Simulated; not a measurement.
# HfTe2 monolayer (2H): modes against uniaxial strain along the armchair direction, normal to a, with the width clamped

Wanted: the shifts of the zone-centre modes of HfTe2 monolayer (2H) with strain.

Method: DFT LDA, scalar-relativistic, plane waves, PAW; PAW set soft_1.

Most raw output is cut from this account.

## Step 1: Set-up

The cell holds 3 atoms: 1 Hf and 2 Te. Cell: a = 3.950 Å, b = 3.950 Å, c = 31.000 Å, α = 90.0°, β = 90.0°, γ = 120.0°. Vacuum lies along c. The height across the vacuum is the one that the program set for its solve, not the one typed.

## Step 2: Bringing the structure to rest

The cell and atoms are relaxed, since residual forces and stress would shift the frequencies. The program lengthens the typed cell of 20.0 Å along the normal to 31.0 Å, as its cut-off of the electrostatics needs, and moves no atom.

The input, input.yaml:

```yaml
crystal:
  lattice:
    - [3.95, 0.0, 0.0]
    - [-1.975, 3.4208, 0.0]
    - [0.0, 0.0, 20.0]
  atoms:
    - { symbol: Hf, position: [0.333333, 0.666667, 0.5] }
    - { symbol: Te, position: [0.666667, 0.333333, 0.59] }
    - { symbol: Te, position: [0.666667, 0.333333, 0.41] }
  periodic: [true, true, false]
kpoints:
  mp_grid: { grid: [12, 12, 1] }
hamiltonian:
  xc: lda
  pseudopotentials: { kind: paw, paw: { folder: soft_1 }, xc_functional: pbe }
scf:
  occupations: { method: gaussian, width: 0.02 }
output:
  forces: true
  stress: true
  eigenvalues: true
  write_density: true
  write_potential: true
  elf: true
  volumetric_format: npy
relax:
  adjacent_minimum: "off"
  f_tol: 0.005
  max_steps: 80
  cell: { stress_2d_tol: 0.02 }
```

On the command line:

```console
dft run input.yaml --threads 4 --pin off --max-ram 16384MiB --backend cpu --events-out ev --progress --plain --runs-dir out
```

Wall time 38 s (4 threads of Arm Neoverse V2, shared host); peak memory 0.79 GiB.

Relaxation path:

```tsv
step	energy less that of the first step (eV)	largest force component (eV/Å)	volume (Å³)
1	0.0000	0.1133	418.88
2	-0.0996	0.0826	389.08
3	-0.0933	0.2954	388.19
4	-0.1003	0.0024	388.06
5*	-0.0987	0.0020	388.06
```

Relaxation steps marked * repeat the geometry before them on a plane-wave basis chosen anew for their cell, so energy and pressure can jump there. Relaxation step 3 was tried and not accepted.

Forces are held to the 12 operations that the run works with; a distortion that breaks them can't arise in this run.

```tsv
cell as run	before	after	change
a (Å)	3.950	3.802	-3.7 %
b (Å)	3.950	3.802	-3.7 %
```

The atoms that moved most (Å, along periodic axes as changes of fractional coordinates times the final cell, across vacuum about the mean position):

```tsv
atom	dx	dy	dz	length
Te2	0.000	0.000	0.030	0.030
Te3	0.000	0.000	-0.030	0.030
```

The relaxed structure:

```xyz
3
Lattice="3.8019 0.0000 0.0000 -1.9010 3.2926 0.0000 0.0000 0.0000 31.0000" Properties=species:S:1:pos:R:3
Hf    0.0000    2.1950   10.0000
Te    1.9010    1.0975   11.8305
Te    1.9010    1.0975    8.1695
```

This step gave:

```
gap on the k-mesh : 0.1092 eV
area per atom     : 4.173 Å²
```

ELF in the ac plane at fractional y = 0.333, with atoms of Te within 0.2 Å of it. It is the smooth field of the valence electrons, not physical close to the nuclei.

Ten even steps from '0' (0.00) to '9' (0.75), each cell a mean:
```
00000000000000
00000000000000
00000000000000
00000000000000
00000000000000
00000000000000
00000000000000
00000000000000
00000000000000
00000000000000
00000000000000
00000000000000
00000011222210
31002589999986
74236874322468
53224676544566
21112455544554
75237863111357
52014799988998
00000134555432
00000000000000
00000000000000
00000000000000
00000000000000
```
Columns run along a (3.8 Å), rows up along c (31.0 Å). Atoms in or near the plane, at fractional coordinates: Te at (0.67, 0.38), Te at (0.67, 0.26).

Electrostatic potential energy in the ac plane at fractional y = 0.333, with atoms of Te within 0.2 Å of it. With pseudopotentials it is smooth inside the atoms' cores, unlike the true potential.

Values in eV, 24 rows by 14 columns, each cell a mean:
```
  0   0   0   0   0   0   0   0   0   0   0   0   0   0
  0   0   0   0   0   0   0   0   0   0   0   0   0   0
  0   0   0   0   0   0   0   0   0   0   0   0   0   0
  0   0   0   0   0   0   0   0   0   0   0   0   0   0
  0   0   0   0   0   0   0   0   0   0   0   0   0   0
  0   0   0   0   0   0   0   0   0   0   0   0   0   0
  0   0   0   0   0   0   0   0   0   0   0   0   0   0
  0   0   0   0   0   0   0   0   0   0   0   0   0   0
  0   0   0   0   0   0   0   0   0   0   0   0   0   0
  0   0   0   0   0   0   0   0   0   0   0   0   0   0
  0   0   0   0   0   0   0   0   0   0   0   0   0   0
  0   0   0   0   0   0   0   0   0   0   0   0   0   0
  0   0   0   0   0   0   0   0   0   0   0   0   0   0
 -1   0   0   0  -1  -1  -2  -3  -4  -4  -4  -3  -2  -1
 -5  -3  -2  -2  -4 -10 -20 -25 -17 -12 -13 -23 -24 -14
 -7  -7  -7  -7  -7  -8 -12 -16 -17 -16 -17 -17 -13  -9
 -9 -10 -12 -11  -9  -7  -7  -8  -9 -10 -10  -8  -7  -7
 -6  -3  -3  -3  -5 -11 -23 -27 -16  -9 -12 -25 -27 -16
 -2  -1  -1  -1  -1  -3  -6 -11 -13 -14 -14 -12  -8  -4
  0   0   0   0   0   0   0   0   0   0   0   0   0   0
  0   0   0   0   0   0   0   0   0   0   0   0   0   0
  0   0   0   0   0   0   0   0   0   0   0   0   0   0
  0   0   0   0   0   0   0   0   0   0   0   0   0   0
  0   0   0   0   0   0   0   0   0   0   0   0   0   0
```
Columns run along a (3.8 Å; values clipped at the 3rd and 97th percentile), rows up along c (31.0 Å). Atoms in or near the plane, at fractional coordinates: Te at (0.67, 0.38), Te at (0.67, 0.26).

Valence density in the ac plane at fractional y = 0.333, with atoms of Te within 0.2 Å of it. It is the smooth field of the valence electrons, not physical close to the nuclei.

Ten steps, logarithmic in the rise over the least value, from '0' (0 e/Å³) to '9' (11 e/Å³), each cell a mean:
```
00000000000000
00000000000000
00000000000000
00000000000000
00000000000000
00000000000000
00000000000000
00000000000000
00000000000000
00000000000000
00000000000000
00000000000000
00000000000000
00000011121110
21112346899753
22222234566533
22222222333222
21112347999753
10000123444321
00000000000000
00000000000000
00000000000000
00000000000000
00000000000000
```
Columns run along a (3.8 Å), rows up along c (31.0 Å). Atoms in or near the plane, at fractional coordinates: Te at (0.67, 0.38), Te at (0.67, 0.26).

## Step 3: Tight relaxation

Phonons need small forces and stress, so the relaxation is finished with tight tolerances on 12×12×1 k points.

input.yaml, the sections that differ from step 2:

```yaml
crystal:
  lattice:
    - [3.8019099727, 0.0, 0.0]
    - [-1.9009549863, 3.2925506192, 0.0]
    - [0.0, 0.0, 31.0]
  atoms:
    - { symbol: Hf, position: [0.3333333333, 0.6666666667, 0.3225806452] }
    - { symbol: Te, position: [0.6666666667, 0.3333333333, 0.3816277005] }
    - { symbol: Te, position: [0.6666666667, 0.3333333333, 0.2635335898] }
  periodic: [true, true, false]
relax:
  adjacent_minimum: "off"
  f_tol: 0.001
  max_steps: 60
  cell: { stress_2d_tol: 0.002 }
# kpoints, hamiltonian, scf, output: as in step 2
```

The job ended after 30 s (4 threads; peak memory 0.74 GiB; 2 min of CPU time).

Little changed from the start: no atom moved by 0.005 Å and no cell edge by 0.1 %.

Numbers from this step:

| Quantity | Value |
| --- | --- |
| gap on the k-mesh | 0.1095 eV |

Valence density in the ac plane at fractional y = 0.333, with atoms of Te within 0.2 Å of it. It is the smooth field of the valence electrons, not physical close to the nuclei.

Values in e/Å³, 24 rows by 14 columns, each cell a mean:
```
 0  0  0  0  0  0  0  0  0  0  0  0  0  0
 0  0  0  0  0  0  0  0  0  0  0  0  0  0
 0  0  0  0  0  0  0  0  0  0  0  0  0  0
 0  0  0  0  0  0  0  0  0  0  0  0  0  0
 0  0  0  0  0  0  0  0  0  0  0  0  0  0
 0  0  0  0  0  0  0  0  0  0  0  0  0  0
 0  0  0  0  0  0  0  0  0  0  0  0  0  0
 0  0  0  0  0  0  0  0  0  0  0  0  0  0
 0  0  0  0  0  0  0  0  0  0  0  0  0  0
 0  0  0  0  0  0  0  0  0  0  0  0  0  0
 0  0  0  0  0  0  0  0  0  0  0  0  0  0
 0  0  0  0  0  0  0  0  0  0  0  0  0  0
 0  0  0  0  0  0  0  0  0  0  0  0  0  0
 0  0  0  0  0  0  0  0  0  0  0  0  0  0
 0  0  0  0  0  0  1  3  6  9  8  4  1  0
 0  0  0  0  0  0  0  1  2  2  2  1  0  0
 0  0  0  0  0  0  0  0  0  0  0  0  0  0
 0  0  0  0  0  0  1  3  7 11  9  4  1  1
 0  0  0  0  0  0  0  0  1  1  1  0  0  0
 0  0  0  0  0  0  0  0  0  0  0  0  0  0
 0  0  0  0  0  0  0  0  0  0  0  0  0  0
 0  0  0  0  0  0  0  0  0  0  0  0  0  0
 0  0  0  0  0  0  0  0  0  0  0  0  0  0
 0  0  0  0  0  0  0  0  0  0  0  0  0  0
```
Columns run along a (3.8 Å), rows up along c (31.0 Å). Atoms in or near the plane, at fractional coordinates: Te at (0.67, 0.38), Te at (0.67, 0.26).

ELF in the ac plane at fractional y = 0.333, with atoms of Te within 0.2 Å of it. It is the smooth field of the valence electrons, not physical close to the nuclei.

Values, 24 rows by 14 columns, each cell a mean:
```
0.00 0.00 0.00 0.00 0.00 0.00 0.00 0.00 0.00 0.00 0.00 0.00 0.00 0.00
0.00 0.00 0.00 0.00 0.00 0.00 0.00 0.00 0.00 0.00 0.00 0.00 0.00 0.00
0.00 0.00 0.00 0.00 0.00 0.00 0.00 0.00 0.00 0.00 0.00 0.00 0.00 0.00
0.00 0.00 0.00 0.00 0.00 0.00 0.00 0.00 0.00 0.00 0.00 0.00 0.00 0.00
0.00 0.00 0.00 0.00 0.00 0.00 0.00 0.00 0.00 0.00 0.00 0.00 0.00 0.00
0.00 0.00 0.00 0.00 0.00 0.00 0.00 0.00 0.00 0.00 0.00 0.00 0.00 0.00
0.00 0.00 0.00 0.00 0.00 0.00 0.00 0.00 0.00 0.00 0.00 0.00 0.00 0.00
0.00 0.00 0.00 0.00 0.00 0.00 0.00 0.00 0.00 0.00 0.00 0.00 0.00 0.00
0.00 0.00 0.00 0.00 0.00 0.00 0.00 0.00 0.00 0.00 0.00 0.00 0.00 0.00
0.00 0.00 0.00 0.00 0.00 0.00 0.00 0.00 0.00 0.00 0.00 0.00 0.00 0.00
0.00 0.00 0.00 0.00 0.00 0.00 0.00 0.00 0.00 0.00 0.00 0.00 0.00 0.00
0.00 0.00 0.00 0.00 0.00 0.00 0.00 0.00 0.00 0.00 0.00 0.00 0.00 0.00
0.01 0.00 0.00 0.00 0.01 0.03 0.08 0.14 0.18 0.20 0.19 0.16 0.10 0.05
0.25 0.08 0.03 0.05 0.18 0.44 0.61 0.71 0.74 0.75 0.75 0.73 0.66 0.52
0.57 0.33 0.15 0.23 0.50 0.62 0.55 0.38 0.24 0.18 0.20 0.32 0.50 0.60
0.40 0.25 0.17 0.21 0.35 0.50 0.53 0.46 0.38 0.33 0.35 0.43 0.51 0.53
0.22 0.15 0.14 0.15 0.19 0.30 0.39 0.41 0.38 0.36 0.37 0.40 0.41 0.35
0.59 0.38 0.20 0.28 0.53 0.61 0.51 0.30 0.14 0.09 0.11 0.23 0.44 0.58
0.41 0.16 0.05 0.10 0.32 0.59 0.70 0.71 0.68 0.65 0.67 0.70 0.71 0.66
0.05 0.01 0.00 0.01 0.03 0.12 0.23 0.35 0.41 0.43 0.42 0.37 0.27 0.16
0.00 0.00 0.00 0.00 0.00 0.00 0.00 0.01 0.02 0.02 0.02 0.01 0.01 0.00
0.00 0.00 0.00 0.00 0.00 0.00 0.00 0.00 0.00 0.00 0.00 0.00 0.00 0.00
0.00 0.00 0.00 0.00 0.00 0.00 0.00 0.00 0.00 0.00 0.00 0.00 0.00 0.00
0.00 0.00 0.00 0.00 0.00 0.00 0.00 0.00 0.00 0.00 0.00 0.00 0.00 0.00
```
Columns run along a (3.8 Å), rows up along c (31.0 Å). Atoms in or near the plane, at fractional coordinates: Te at (0.67, 0.38), Te at (0.67, 0.26).

Electrostatic potential energy in the ac plane at fractional y = 0.333, with atoms of Te within 0.2 Å of it. With pseudopotentials it is smooth inside the atoms' cores, unlike the true potential.

Values in eV, 24 rows by 14 columns, each cell a mean:
```
  0   0   0   0   0   0   0   0   0   0   0   0   0   0
  0   0   0   0   0   0   0   0   0   0   0   0   0   0
  0   0   0   0   0   0   0   0   0   0   0   0   0   0
  0   0   0   0   0   0   0   0   0   0   0   0   0   0
  0   0   0   0   0   0   0   0   0   0   0   0   0   0
  0   0   0   0   0   0   0   0   0   0   0   0   0   0
  0   0   0   0   0   0   0   0   0   0   0   0   0   0
  0   0   0   0   0   0   0   0   0   0   0   0   0   0
  0   0   0   0   0   0   0   0   0   0   0   0   0   0
  0   0   0   0   0   0   0   0   0   0   0   0   0   0
  0   0   0   0   0   0   0   0   0   0   0   0   0   0
  0   0   0   0   0   0   0   0   0   0   0   0   0   0
  0   0   0   0   0   0   0   0   0   0   0   0   0   0
 -1   0   0   0  -1  -1  -2  -3  -4  -4  -4  -3  -2  -1
 -5  -3  -2  -2  -4 -10 -20 -25 -17 -12 -13 -23 -24 -14
 -7  -7  -7  -7  -7  -8 -12 -16 -17 -16 -17 -17 -13  -9
 -9 -10 -12 -11  -9  -7  -7  -8  -9 -10 -10  -8  -7  -7
 -6  -3  -3  -3  -5 -11 -23 -27 -16  -9 -12 -25 -27 -16
 -2  -1  -1  -1  -1  -3  -6 -11 -13 -14 -14 -12  -8  -4
  0   0   0   0   0   0   0   0   0   0   0   0   0   0
  0   0   0   0   0   0   0   0   0   0   0   0   0   0
  0   0   0   0   0   0   0   0   0   0   0   0   0   0
  0   0   0   0   0   0   0   0   0   0   0   0   0   0
  0   0   0   0   0   0   0   0   0   0   0   0   0   0
```
Columns run along a (3.8 Å; values clipped at the 3rd and 97th percentile), rows up along c (31.0 Å). Atoms in or near the plane, at fractional coordinates: Te at (0.67, 0.38), Te at (0.67, 0.26).

The largest force component left is 0.0076 meV/Å, within the tolerances set.

## Step 4: Zone-centre response at rest

The force constants come from the linear response of the density to a displacement.

The modes at rest are the reference of the series.

input.yaml, the sections that differ from step 3:

```yaml
crystal:
  lattice:
    - [3.8019208911, 0.0, 0.0]
    - [-1.9009604455, 3.2925600749, 0.0]
    - [0.0, 0.0, 31.0]
  atoms:
    - { symbol: Hf, position: [0.3333333333, 0.6666666667, 0.3225806452] }
    - { symbol: Te, position: [0.6666666667, 0.3333333333, 0.3816222871] }
    - { symbol: Te, position: [0.6666666667, 0.3333333333, 0.2635390032] }
  periodic: [true, true, false]
output:
  eigenvalues: true
phonons:
  method: dfpt
# kpoints, hamiltonian, scf: as in step 3
# relax: removed
```

Elapsed: 2 min, on 4 threads; peak memory 1.9 GiB; 7.7 min of CPU time.

This step gave:

```yaml
sum_rule_residual_before_enforcement: 1.47e-4 eV/Å²
point_group: -6m2
highest_optical_mode_at_the_zone_centre_no_lo_to_term: 183.0 cm⁻¹
lowest_optical_zone_centre_mode: 59.87 cm⁻¹
```

Without the LO-TO term. Patterns of degenerate modes are one choice out of their space. Modes at Γ, with each element's share of the kinetic energy:

```tsv
mode	frequency (cm⁻¹)	symmetry	Hf %	Te %
1	0.0	acoustic	41	59
2	0.0	acoustic	41	59
3	0.0	acoustic	41	59
4	59.9	E''	0	100
5	59.9	E''	0	100
6	124.2	E'	59	41
7	124.2	E'	59	41
8	160.3	A1'	0	100
9	183.0	A2''	59	41
```

Displacements in mode 5 (59.9 cm⁻¹), the largest set to 1:
```
Hf1  0.00  0.00  0.00
Te2 -1.00 -0.33  0.00
Te3  1.00  0.33  0.00
```

Displacements in mode 9 (183.0 cm⁻¹), the largest set to 1:
```
Hf1  0.00  0.00  1.00
Te2  0.00  0.00 -0.70
Te3  0.00  0.00 -0.70
```

Before it was imposed, the acoustic sum rule was missed by 1.5e-4 eV/Å². Small misses are needed for a sound result but don't prove that mesh and cutoff are converged. The lowest optical mode is real, 59.9 cm⁻¹.

## Step 5: Relaxation of a member: uniaxial strain of +1 % along the armchair direction, normal to a, with the width clamped

The cell takes a uniaxial strain of +1 % along the armchair direction, normal to a, with the width clamped. The cell is held, and the atoms relax in it.

input.yaml: that of step 4 with these lines changed.

```diff
@@ -3,3 +3,3 @@
     - [3.8019208911, 0.0, 0.0]
-    - [-1.9009604455, 3.2925600749, 0.0]
+    - [-1.9009604455, 3.3254856756, 0.0]
     - [0.0, 0.0, 31.0]
@@ -18,4 +18,8 @@
 output:
+  forces: true
+  stress: true
   eigenvalues: true
-phonons:
-  method: dfpt
+relax:
+  adjacent_minimum: "off"
+  f_tol: 0.001
+  max_steps: 60
```

Elapsed: 66 s, on 4 threads; peak memory 0.93 GiB.

Step by step:

```tsv
step	energy less that of the first step (eV)	largest force component (eV/Å)
1	0.0000	0.0640
2	0.0012	0.1480
3	-0.0005	0.0178
4	-0.0006	0.0008
5	-0.0006	0.0008
```

Relaxation step 2 was tried and not accepted.

The run keeps the 4 symmetry operations that it works with, so distortions that break them were not tested.

Final coordinates:

```
Hf Te
1.0
     3.80192    0.00000    0.00000
    -1.90096    3.32549    0.00000
     0.00000    0.00000   31.00000
Hf Te
1 2
Direct
  0.33418 0.66835 0.32258
  0.66625 0.33249 0.38145
  0.66625 0.33249 0.26371
```

This step gave:

| Property | Result |
| --- | --- |
| gap on the k-mesh | 0.1030 eV |
| area per atom | 4.214 Å² |

The largest force component left is 0.80 meV/Å.

## Step 6: Zone-centre modes of the member: uniaxial strain of +1 % along the armchair direction, normal to a, with the width clamped

The zone-centre modes follow for uniaxial strain of +1 % along the armchair direction, normal to a, with the width clamped.

input.yaml, the sections that differ from step 5:

```yaml
crystal:
  lattice:
    - [3.8019208911, 0.0, 0.0]
    - [-1.9009604455, 3.3254856756, 0.0]
    - [0.0, 0.0, 31.0]
  atoms:
    - { symbol: Hf, position: [0.3341755933, 0.6683511865, 0.3225806452] }
    - { symbol: Te, position: [0.6662455367, 0.3324910734, 0.3814473884] }
    - { symbol: Te, position: [0.6662455367, 0.3324910734, 0.2637139019] }
  periodic: [true, true, false]
output:
  eigenvalues: true
phonons:
  method: dfpt
# kpoints, hamiltonian, scf: as in step 5
# relax: removed
```

Elapsed: 2.9 min, on 4 threads; peak memory 2 GiB; 11 min of CPU time.

Numbers from this step:

```yaml
sum_rule_residual_before_enforcement: 1.79e-4 eV/Å²
point_group: mm2
highest_optical_mode_at_the_zone_centre_no_lo_to_term: 181.2 cm⁻¹
lowest_optical_zone_centre_mode: 57.12 cm⁻¹
```

[end of part 1 of 2]

[Logs are printed without paths, hosts, clocks, repeated set-up lines and the standing remarks that a program may print on its own settings, such as how far it seeks lower states.]

[Hosts, paths, dates, database ids (printed as entryN), source tags and the programs' standing remarks are cut or masked in the printed files.]
